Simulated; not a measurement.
# N on Ta(100): change of the work function, part 2 of 5

Aim: the work function of Ta(100) at several coverages of N (hollow site), and the dipole that each adsorbate carries.

Plane-wave DFT, PBE, built-in PAW (the session's first sound run).

So far, work function, upper face (eV): step 2 (the clean slab) 3.77.

**3. Adsorbate added, k-mesh 5×5×1, coverage 0.25 ML**

System of this step: Ta20N (N/Ta(100)). The cell holds 21 atoms: 20 Ta and 1 N. Cell: a = 6.620 Å, b = 6.620 Å, c = 25.030 Å, α = 90.0°, β = 90.0°, γ = 90.0°. Vacuum lies along c.

The clean slab as it ended is repeated in the plane and the adsorbate is set on one face; the cell's size fixes the coverage, and the k-mesh shrinks with it to keep the sampling density about even. Adsorbate and upper layers relax, since the dipole depends on the height.

input.yaml reads:

```yaml
crystal:
  lattice:
    - [6.62, 0.0, 0.0]
    - [0.0, 6.62, 0.0]
    - [0.0, 0.0, 25.0297519219]
  atoms:
    - { symbol: Ta, position: [0.0, 0.0, 0.3595720816] }
    - { symbol: Ta, position: [0.25, 0.25, 0.4256933921] }
    - { symbol: Ta, position: [0.0, 0.0, 0.4923408585] }
    - { symbol: Ta, position: [0.25, 0.25, 0.5598313407] }
    - { symbol: Ta, position: [0.0, 0.0, 0.6174752426] }
    - { symbol: Ta, position: [0.0, 0.5, 0.3595720816] }
    - { symbol: Ta, position: [0.25, 0.75, 0.4256933921] }
    - { symbol: Ta, position: [0.0, 0.5, 0.4923408585] }
    - { symbol: Ta, position: [0.25, 0.75, 0.5598313407] }
    - { symbol: Ta, position: [0.0, 0.5, 0.6174752426] }
    - { symbol: Ta, position: [0.5, 0.0, 0.3595720816] }
    - { symbol: Ta, position: [0.75, 0.25, 0.4256933921] }
    - { symbol: Ta, position: [0.5, 0.0, 0.4923408585] }
    - { symbol: Ta, position: [0.75, 0.25, 0.5598313407] }
    - { symbol: Ta, position: [0.5, 0.0, 0.6174752426] }
    - { symbol: Ta, position: [0.5, 0.5, 0.3595720816] }
    - { symbol: Ta, position: [0.75, 0.75, 0.4256933921] }
    - { symbol: Ta, position: [0.5, 0.5, 0.4923408585] }
    - { symbol: Ta, position: [0.75, 0.75, 0.5598313407] }
    - { symbol: Ta, position: [0.5, 0.5, 0.6174752426] }
    - { symbol: "N", position: [0.25, 0.25, 0.6404279184] }
kpoints:
  mp_grid: { grid: [5, 5, 1] }
hamiltonian:
  xc: pbe
scf:
  occupations: { method: fermi_dirac, width: 0.1 }
  convergence: { dr2_threshold: 1.0e-08 }
efield:
  axis: 3
  dipole_correction: true
  ramp_position: 0.97
  ramp_width: 0.06
relax:
  f_tol: 0.02
  max_steps: 60
  constraints: [{ sites: [0, 1, 5, 6, 10, 11, 15, 16] }]
output:
  bader: true
  dos: { projected: true, e_range: [-8, 4] }
  write_potential: true
  write_density: true
  volumetric_format: npy
  elf: true
```

Run with:

```bash
$ dft run input.yaml --threads 4 --pin off --max-ram 12288MiB --backend cpu --events-out ev --progress --plain --runs-dir out
```

Numbers of over 12 decimals in the logs are rounded to 6 here.

The log of the run:

```text
[...]
Crystal: 21 atoms, lattice volume = 1096.914 Å³
Basis set: ecut = 420 eV, 21419 PW (Γ), exchange–correlation on 90×90×360 points (8 copies of the dense FFT grid, shifted against one another)
Bands: 159, of which v1, the nominal top of the filled ones, is band 133 counted from 1 (132 counted from 0)
Symmetry: 8 space group operations
[...]
k-points: 6 of 25
[...]
SCF iter   1: F=—  HF=-199017.087231 eV  |F-HF|=—  |Δ(HF+E_count)|=         —  Δρ=7.03e-3  dr2=6.12e0  ethr=1.77e-3  p=-0.027 e·Å  D=-4.53e-3 V/Å  ΔV_dip=0.11 eV  dr2_dipole=9.96e-2  V_vac-E_F(+/−)=4.14/4.03 eV  ⟨swp⟩=12.7  Hψ=4700  notcnv=0
[...]
SCF iter  10: F=-199016.787757 eV  HF=-199016.787757 eV  |F-HF|=6.69e-10  |Δ(HF+E_count)|=   1.41e-8  Δρ=2.48e-7  dr2=1.31e-9  ethr=3.77e-12  p=0.061 e·Å  D=1.01e-2 V/Å  ΔV_dip=-0.25 eV  dr2_dipole=2.92e-11  V_vac-E_F(+/−)=3.72/3.97 eV  ⟨swp⟩=11.7  Hψ=6821  notcnv=0
SCF 1 converged in 10 iterations: F = -199016.787757 eV  dr2 = 1.31e-9
[...]
relax step   1: F+E_penalty+E_count = -199016.78775731 eV  Δ(F+E_penalty+E_count) = +0.000e0 eV  max|allowed force component| = 4.082e0 eV/Å  Δτ_max = 0.0000 Å  (10 SCF iters, accepted)
[...]
SCF iter  10: F=-199017.658947 eV  HF=-199017.658947 eV  |F-HF|=1.19e-9  |Δ(HF+E_count)|=   2.56e-8  Δρ=2.20e-7  dr2=7.85e-10  ethr=3.77e-12  p=0.082 e·Å  D=1.35e-2 V/Å  ΔV_dip=-0.34 eV  dr2_dipole=4.97e-11  V_vac-E_F(+/−)=3.62/3.96 eV  ⟨swp⟩=10.2  Hψ=6544  notcnv=0
SCF 2 converged in 10 iterations: F = -199017.658947 eV  dr2 = 7.85e-10
[...]
relax step   2: F+E_penalty+E_count = -199017.65894724 eV  Δ(F+E_penalty+E_count) = -8.712e-1 eV  max|allowed force component| = 7.965e-1 eV/Å  Δτ_max = 0.1980 Å  (10 SCF iters, accepted)
[...]
SCF iter  10: F=-199017.785098 eV  HF=-199017.785098 eV  |F-HF|=1.63e-9  |Δ(HF+E_count)|=   4.65e-8  Δρ=3.18e-7  dr2=2.42e-9  ethr=3.77e-12  p=0.086 e·Å  D=1.41e-2 V/Å  ΔV_dip=-0.35 eV  dr2_dipole=4.21e-10  V_vac-E_F(+/−)=3.61/3.96 eV  ⟨swp⟩=13.7  Hψ=7214  notcnv=0
SCF 3 converged in 10 iterations: F = -199017.785098 eV  dr2 = 2.42e-9
[...]
relax step   3: F+E_penalty+E_count = -199017.78509797 eV  Δ(F+E_penalty+E_count) = -1.262e-1 eV  max|allowed force component| = 1.035e0 eV/Å  Δτ_max = 0.1874 Å  (10 SCF iters, accepted)
[...]
relax step   4: F+E_penalty+E_count = -199017.97172686 eV  Δ(F+E_penalty+E_count) = -1.866e-1 eV  max|allowed force component| = 2.210e-1 eV/Å  Δτ_max = 0.1019 Å  (9 SCF iters, accepted)
[...]
relax step   5: F+E_penalty+E_count = -199017.97582227 eV  Δ(F+E_penalty+E_count) = -4.095e-3 eV  max|allowed force component| = 1.507e-1 eV/Å  Δτ_max = 0.0262 Å  (7 SCF iters, accepted)
SCF iter   1: F=—  HF=-199017.979276 eV  |F-HF|=—  |Δ(HF+E_count)|=         —  Δρ=5.48e-4  dr2=1.08e-2  ethr=2.16e-5  p=0.085 e·Å  D=1.40e-2 V/Å  ΔV_dip=-0.35 eV  dr2_dipole=2.06e-4  V_vac-E_F(+/−)=3.62/3.97 eV  ⟨swp⟩=2.0  Hψ=1616  notcnv=0
[...]
SCF iter   7: F=-199017.977657 eV  HF=-199017.977657 eV  |F-HF|=9.90e-9  |Δ(HF+E_count)|=   1.08e-7  Δρ=5.10e-7  dr2=3.98e-9  ethr=3.77e-12  p=0.086 e·Å  D=1.42e-2 V/Å  ΔV_dip=-0.36 eV  dr2_dipole=2.23e-12  V_vac-E_F(+/−)=3.61/3.96 eV  ⟨swp⟩=12.5  Hψ=7531  notcnv=0
SCF 6 converged in 7 iterations: F = -199017.977657 eV  dr2 = 3.98e-9
[...]
relax step   6: F+E_penalty+E_count = -199017.97765654 eV  Δ(F+E_penalty+E_count) = -1.834e-3 eV  max|allowed force component| = 1.738e-2 eV/Å  Δτ_max = 0.0191 Å  (7 SCF iters, accepted)
NSCF: frozen V_eff on 6 k-points
[...]
SCF converged after 7 iterations
Free energy (F): -199017.977657 eV
[...]
Internal energy: -199017.329753 eV  (E = F + TS)
E sigma→0 (E₀):  -199017.653705 eV
Entropy (-TS):   -0.647904 eV (-30.853 meV/atom)
Fermi energy:    3.892584 eV
Dipole field:    D = 0.014203 V/Å  (p = 0.086100 e·Å, saw-weighted, corrected)
Work function:   Φ+ = 3.6095 eV   Φ− = 3.9650 eV
[...]
--- Forces (eV/Å), atoms counted from 1 ---
  atom   1  Ta     0.00879959     0.00879959     1.35643849
  atom   2  Ta    -0.00000000     0.00000000    -1.48073145
  atom   3  Ta    -0.00323059    -0.00323059    -0.00545504
  atom   4  Ta     0.00000000     0.00000000    -0.01737549
  atom   5  Ta    -0.00220815    -0.00220815     0.00645766
  atom   6  Ta     0.00879959    -0.00879959     1.35643849
  atom   7  Ta     0.00000000     0.00000000    -1.36871637
  atom   8  Ta    -0.00323059     0.00323059    -0.00545504
  atom   9  Ta     0.00000000     0.00000000     0.01490929
  atom  10  Ta    -0.00220815     0.00220815     0.00645766
  atom  11  Ta    -0.00879959     0.00879959     1.35643849
  atom  12  Ta    -0.00000000     0.00000000    -1.36871637
  atom  13  Ta     0.00323059    -0.00323059    -0.00545504
  atom  14  Ta    -0.00000000     0.00000000     0.01490929
  atom  15  Ta     0.00220815    -0.00220815     0.00645766
  atom  16  Ta    -0.00879959    -0.00879959     1.35643849
  atom  17  Ta     0.00000000     0.00000000    -1.23380040
  atom  18  Ta     0.00323059     0.00323059    -0.00545504
  atom  19  Ta     0.00000000     0.00000000    -0.00423615
  atom  20  Ta     0.00220815     0.00220815     0.00645766
  atom  21  N      0.00000000     0.00000000     0.01397745
  max |Σ_I F_I| component: 1.58e-5 eV/Å
--- Band table (eV; the first three rows and the last of 6) ---
  k-point 0: bands = [... 129 lower, 4.0767, 4.2441, 4.2441, 4.3486, 4.3810, 4.3810, 4.4176, 4.5170, ... 22 higher]
  k-point 1: bands = [... 129 lower, 3.9284, 4.0015, 4.0547, 4.1626, 4.2708, 4.2832, 4.3291, 4.4326, ... 22 higher]
  k-point 2: bands = [... 129 lower, 3.5713, 3.7178, 3.8041, 3.9070, 3.9974, 4.0361, 4.1980, 4.2741, ... 22 higher]
  k-point 5: bands = [... 129 lower, 3.1475, 3.1784, 3.2328, 3.4009, 3.4073, 3.7929, 3.8011, 4.2597, ... 22 higher]
--- Relaxed structure (6 steps of the walk, 6 accepted, 0 SCFs on fresh bases) ---
  F+E_penalty+E_count = -199017.97765654 eV   max|allowed force component| = 1.738e-2 eV/Å
  atoms:
    - { symbol: Ta, position: [0.0, 0.0, 0.359572] }
    - { symbol: Ta, position: [0.250000, 0.250000, 0.4256933921] }
    - { symbol: Ta, position: [-0.00446299, -0.00446299, 0.492023] }
    - { symbol: Ta, position: [0.250000, 0.250000, 0.549943] }
    - { symbol: Ta, position: [0.020544, 0.020544, 0.621198] }
    - { symbol: Ta, position: [0.0, 0.500000, 0.359572] }
    - { symbol: Ta, position: [0.250000, 0.750000, 0.4256933921] }
    - { symbol: Ta, position: [-0.00446299, 0.504463, 0.492023] }
    - { symbol: Ta, position: [0.250000, 0.750000, 0.561433] }
    - { symbol: Ta, position: [0.020544, 0.479456, 0.621198] }
    - { symbol: Ta, position: [0.500000, 0.0, 0.359572] }
    - { symbol: Ta, position: [0.750000, 0.250000, 0.4256933921] }
    - { symbol: Ta, position: [0.504463, -0.00446299, 0.492023] }
    - { symbol: Ta, position: [0.750000, 0.250000, 0.561433] }
    - { symbol: Ta, position: [0.479456, 0.020544, 0.621198] }
    - { symbol: Ta, position: [0.500000, 0.500000, 0.359572] }
    - { symbol: Ta, position: [0.750000, 0.750000, 0.4256933921] }
    - { symbol: Ta, position: [0.504463, 0.504463, 0.492023] }
    - { symbol: Ta, position: [0.750000, 0.750000, 0.563975] }
    - { symbol: Ta, position: [0.479456, 0.479456, 0.621198] }
    - { symbol: N, position: [0.250000, 0.250000, 0.639451] }
--- Bader charges: 21 sites ---
  site symbol  charge [e]  shift [e]
     0     Ta     -0.1311     0.0000
     1     Ta      0.1212     0.0000
     2     Ta      0.1265     0.0000
     3     Ta      0.3074     0.0005
     4     Ta      0.2511     0.0003
     5     Ta     -0.1311     0.0000
     6     Ta      0.0445     0.0000
     7     Ta      0.1265     0.0000
     8     Ta      0.0947     0.0000
     9     Ta      0.2511     0.0003
    10     Ta     -0.1311     0.0000
    11     Ta      0.0445     0.0000
    12     Ta      0.1265     0.0000
    13     Ta      0.0947     0.0000
    14     Ta      0.2511     0.0003
    15     Ta     -0.1311     0.0000
    16     Ta      0.0630     0.0000
    17     Ta      0.1265     0.0000
    18     Ta     -0.1147     0.0000
    19     Ta      0.2511     0.0003
    20      N     -1.6413     0.0016
  estimated error of the sums over rays = 9.8e-4 e
```

Elapsed: 4.6 min, on 4 threads of Arm Neoverse V2, shared host; peak memory 3.7 GiB.

This run has no spin polarisation although its electron count is odd.

Step by step:

```tsv
step	energy less that of the first step (eV)	largest force component (eV/Å)
1	0.0000	4.0816
2	-0.8712	0.7965
3	-0.9973	1.0348
4	-1.1840	0.2210
5	-1.1881	0.1507
6	-1.1899	0.0174
```

The run keeps the 8 symmetry operations that it works with, so distortions that break them were not tested.

The atoms that moved most (Å):

```tsv
atom	dx	dy	dz	length
Ta4	0.000	0.000	-0.248	0.248
Ta5	0.136	0.136	0.093	0.214
Ta15	-0.136	0.136	0.093	0.214
Ta10	0.136	-0.136	0.093	0.214
Ta20	-0.136	-0.136	0.093	0.214
Ta19	0.000	0.000	0.104	0.104
Ta18	0.030	0.030	-0.008	0.043
Ta8	-0.030	0.030	-0.008	0.043
```

Final coordinates:

```xyz
21
Lattice="6.6200 0.0000 0.0000 0.0000 6.6200 0.0000 0.0000 0.0000 25.0298" Properties=species:S:1:pos:R:3
Ta    0.0000    0.0000    9.0000
Ta    1.6550    1.6550   10.6550
Ta   -0.0295   -0.0295   12.3152
Ta    1.6550    1.6550   13.7649
Ta    0.1360    0.1360   15.5484
Ta    0.0000    3.3100    9.0000
Ta    1.6550    4.9650   10.6550
Ta   -0.0295    3.3395   12.3152
Ta    1.6550    4.9650   14.0525
Ta    0.1360    3.1740   15.5484
Ta    3.3100    0.0000    9.0000
Ta    4.9650    1.6550   10.6550
Ta    3.3395   -0.0295   12.3152
Ta    4.9650    1.6550   14.0525
Ta    3.1740    0.1360   15.5484
Ta    3.3100    3.3100    9.0000
Ta    4.9650    4.9650   10.6550
Ta    3.3395    3.3395   12.3152
Ta    4.9650    4.9650   14.1161
Ta    3.1740    3.1740   15.5484
N     1.6550    1.6550   16.0053
```

This step gave:

- energy at zero smearing: -199017.6537 eV
- work function, upper face: 3.609 eV
- work function, lower face: 3.965 eV
- dipole along the normal: 0.08610 e·Å
- step between the vacuum levels: -0.3555 eV

Running mean over 1.655 Å of the planar mean; the ramp of the sawtooth is left out. Table of electron's electrostatic potential energy less the Fermi level by z:

```tsv
z (Å)	electron's electrostatic potential energy less the Fermi level (eV)
3.5	3.96
4.0	3.96
4.5	3.96
5.0	3.95
5.5	3.92
6.0	3.84
6.5	3.61
7.0	2.98
7.5	1.24
8.0	-2.62
8.5	-7.26
9.0	-9.79
9.5	-10.3
10.0	-10.2
10.5	-10.1
11.0	-10.1
11.5	-10.1
12.0	-10.1
12.5	-10.1
13.0	-9.88
13.5	-9.80
14.0	-10.2
14.5	-10.9
15.0	-11.5
15.5	-11.0
16.0	-8.42
16.5	-3.64
17.0	0.731
17.5	2.76
18.0	3.35
18.5	3.53
19.0	3.58
19.5	3.60
20.0	3.61
20.5	3.61
21.0	3.61
21.5	3.61
```

The density of states has structure finer than the step of the table below, so its rows give means over 0.5 eV, whole bins alone (the curve runs from -8 to 1.92 eV). Peaks (eV: height): -2.35: 65.7, -2.23: 40.0, -1.41: 45.1, -1.32: 49.4, -1.26: 45.3, -1.17: 48.8, 0.48: 40.0.

Density of states against energy, zero at the Fermi level; means over each step:

```tsv
energy (eV)	density of states (states/eV a cell)
-7.5	0.183
-7.0	1.40
-6.5	1.85
-6.0	4.08
-5.5	6.42
-5.0	6.00
-4.5	7.45
-4.0	9.22
-3.5	15.0
-3.0	18.2
-2.5	18.6
-2.0	21.0
-1.5	26.8
-1.0	30.3
-0.5	28.4
0.0	17.5
0.5	27.0
1.0	17.1
1.5	17.0
```

Projected DOS per atom over height of the atomic layer and energy from the Fermi level. Layers: Ta4 Ta4 Ta4 Ta4 Ta4 N from below.

Values in states/eV, 22 rows by 6 columns, each cell a mean:
```
1.42 0.47 0.79 0.51 1.35 0.14
1.15 0.41 0.47 0.26 1.15 0.10
1.90 0.64 0.47 0.60 1.34 0.11
2.48 0.92 0.72 0.76 1.26 0.16
1.20 0.82 0.78 0.85 1.08 0.14
1.65 1.05 1.45 1.15 1.40 0.20
1.69 1.37 1.65 1.37 1.47 0.23
1.50 1.45 1.43 1.52 1.25 0.11
0.97 0.95 0.57 0.99 0.93 0.31
0.64 1.01 0.72 1.18 1.14 0.64
0.96 1.12 0.91 0.84 0.73 0.24
0.88 0.92 0.90 0.72 0.42 0.31
0.63 0.78 0.92 0.71 0.43 0.27
0.25 0.44 0.51 0.35 0.18 0.27
0.27 0.38 0.38 0.40 0.28 1.05
0.15 0.19 0.16 0.23 0.21 1.10
0.16 0.23 0.19 0.31 0.57 3.13
0.08 0.11 0.09 0.19 0.33 1.24
0.04 0.10 0.12 0.10 0.05 0.09
0.04 0.10 0.11 0.08 0.03 0.04
0.02 0.05 0.05 0.04 0.01 0.01
0.00 0.00 0.00 0.00 0.00 0.00
```
Columns: height of the atomic layer (Å) from 9 to 16.0 (not evenly spaced); rows upwards: energy from the Fermi level (eV) from -7.96 to 1.84.

Valence density in the ca plane at fractional y = 0.250, with atoms of Ta and N within 0.2 Å of it. It is the smooth field of the valence electrons, not physical close to the nuclei.

Ten even steps from '0' (0.0 e/Å³) to '9' (4.2 e/Å³), each cell a mean:
```
00000000000000000000000000000000000000000000
00000001110000001110000000000000000000000000
00000025641000014652000000000000000000000000
00000159983000038995100000000000000000000000
00000169993000039996100000000000000000000000
00000038962000026984100000000000000000000000
00000012321000002321000000000000000000000000
00000000000000000000000000000000000000000000
00000000000000000000000000000000000000000000
00000000000000000000000000000000000000000000
00000001110000001100001100000000000000000000
00000025641000136631013310000000000000000000
00000159983000279962136731000000000000000000
00000169993000289972137841000000000000000000
00000038962000159851124520000000000000000000
00000012320000013310011110000000000000000000
00000000000000000000000000000000000000000000
00000000000000000000000000000000000000000000
```
Columns run along c (16.0 Å, from fractional 0.31 to 0.95 of the cell), rows up along a (6.6 Å). Atoms in or near the plane, at fractional coordinates: Ta at (0.43, 0.25), Ta at (0.55, 0.25), Ta at (0.43, 0.75), Ta at (0.56, 0.75), N at (0.64, 0.25).

ELF in the ca plane at fractional y = 0.250, with atoms of Ta and N within 0.2 Å of it. It is the smooth field of the valence electrons, not physical close to the nuclei.

Ten even steps from '0' (0.00) to '9' (0.80), each cell a mean:
```
33456753245655553346765554310000000000000000
44566532223555532223577665321000000000000000
56665257773355337775357665321000000000000000
66653276475244258467325554321000000000000000
67752275276144257257324554321000000000000000
66664268784255248786346654321000000000000000
45566334543455424543467765321000000000000000
33456642124555542124676654320000000000000000
33357764456655664456654443210000000000000000
33457753345666543356533333210000000000000000
44566522223566422223446765310000000000000000
55665257773464367752479998520000000000000000
66653276475242485583496699620000000000000000
66652285276242483483494499630000000000000000
56664268784353377772488998520000000000000000
45566334542565335532468886310000000000000000
34467642224666532235433443210000000000000000
33357764456655654456643333210000000000000000
```
Columns run along c (16.0 Å, from fractional 0.31 to 0.95 of the cell), rows up along a (6.6 Å). Atoms in or near the plane, at fractional coordinates: Ta at (0.43, 0.25), Ta at (0.55, 0.25), Ta at (0.43, 0.75), Ta at (0.56, 0.75), N at (0.64, 0.25).

Electrostatic potential energy in the ca plane at fractional y = 0.250, with atoms of Ta and N within 0.2 Å of it. With pseudopotentials it is smooth inside the atoms' cores, unlike the true potential.

Values in eV, 10 rows by 16 columns, each cell a mean:
```
  6   5   1   0   5   4  -2   3   5   7   7   8   8   8   8   8
  7   5 -25 -27   4  -8 -38  -5   7   8   8   8   8   8   8   8
  8   4 -39 -42   2 -17 -54 -11   8   8   8   8   8   8   8   8
  7   5 -16 -17   4  -3 -25  -1   7   8   8   8   8   8   8   8
  5   5   4   4   5   5   3   4   4   7   7   8   8   8   8   8
  6   5   1   0   5   2  -1   3   4   7   8   8   8   8   8   8
  7   4 -25 -27   3 -20 -32  -2 -18   7   8   8   8   8   8   8
  8   4 -39 -42   1 -33 -47 -10 -47   5   8   8   8   8   8   8
  7   5 -16 -17   4 -12 -21   1  -5   7   8   8   8   8   8   8
  5   5   4   4   6   4   3   3   4   7   7   8   8   8   8   8
```
Columns run along c (16.0 Å, from fractional 0.31 to 0.95 of the cell; values clipped at the 3rd and 97th percentile), rows up along a (6.6 Å). Atoms in or near the plane, at fractional coordinates: Ta at (0.43, 0.25), Ta at (0.55, 0.25), Ta at (0.43, 0.75), Ta at (0.56, 0.75), N at (0.64, 0.25).

The relaxation took 6 steps and lowered the energy by 1.2 eV; the largest force on the free atoms ends at 0.017 eV/Å.

By hand: a sheet of dipoles makes a step −p/(ε₀A) in the electron's potential. With e/ε₀ = 180.95 V·Å, p = 0.08610 e·Å and A = 43.82 Å², that is −180.95 × (0.08610) / 43.82 = -0.356 eV, and the two vacuum levels of the run differ by -0.356 eV.

The covered face has 3.61 eV, -0.16 eV against the clean one; the bare back face has moved by +0.00 eV, a measure of how thin the slab is.

(Continued in part 3 of 5.)

[Logs are printed without paths, hosts, clocks, repeated set-up lines and the standing remarks that a program may print on its own settings, such as how far it seeks lower states.]

[Hosts, paths, dates, database ids (printed as entryN), source tags and the programs' standing remarks are cut or masked in the printed files.]

[Maps of the electrostatic potential energy from the program leave out the sawtooth potential of an applied field or a dipole correction, so their vacuum need not be flat; planar profiles and work functions include it.]

[The density of states shown here was stored with 400 of the rows of the run's finer table, so its peaks can read low, often by over a quarter, or be missed, and its means over a window can be off by a tenth or more.]
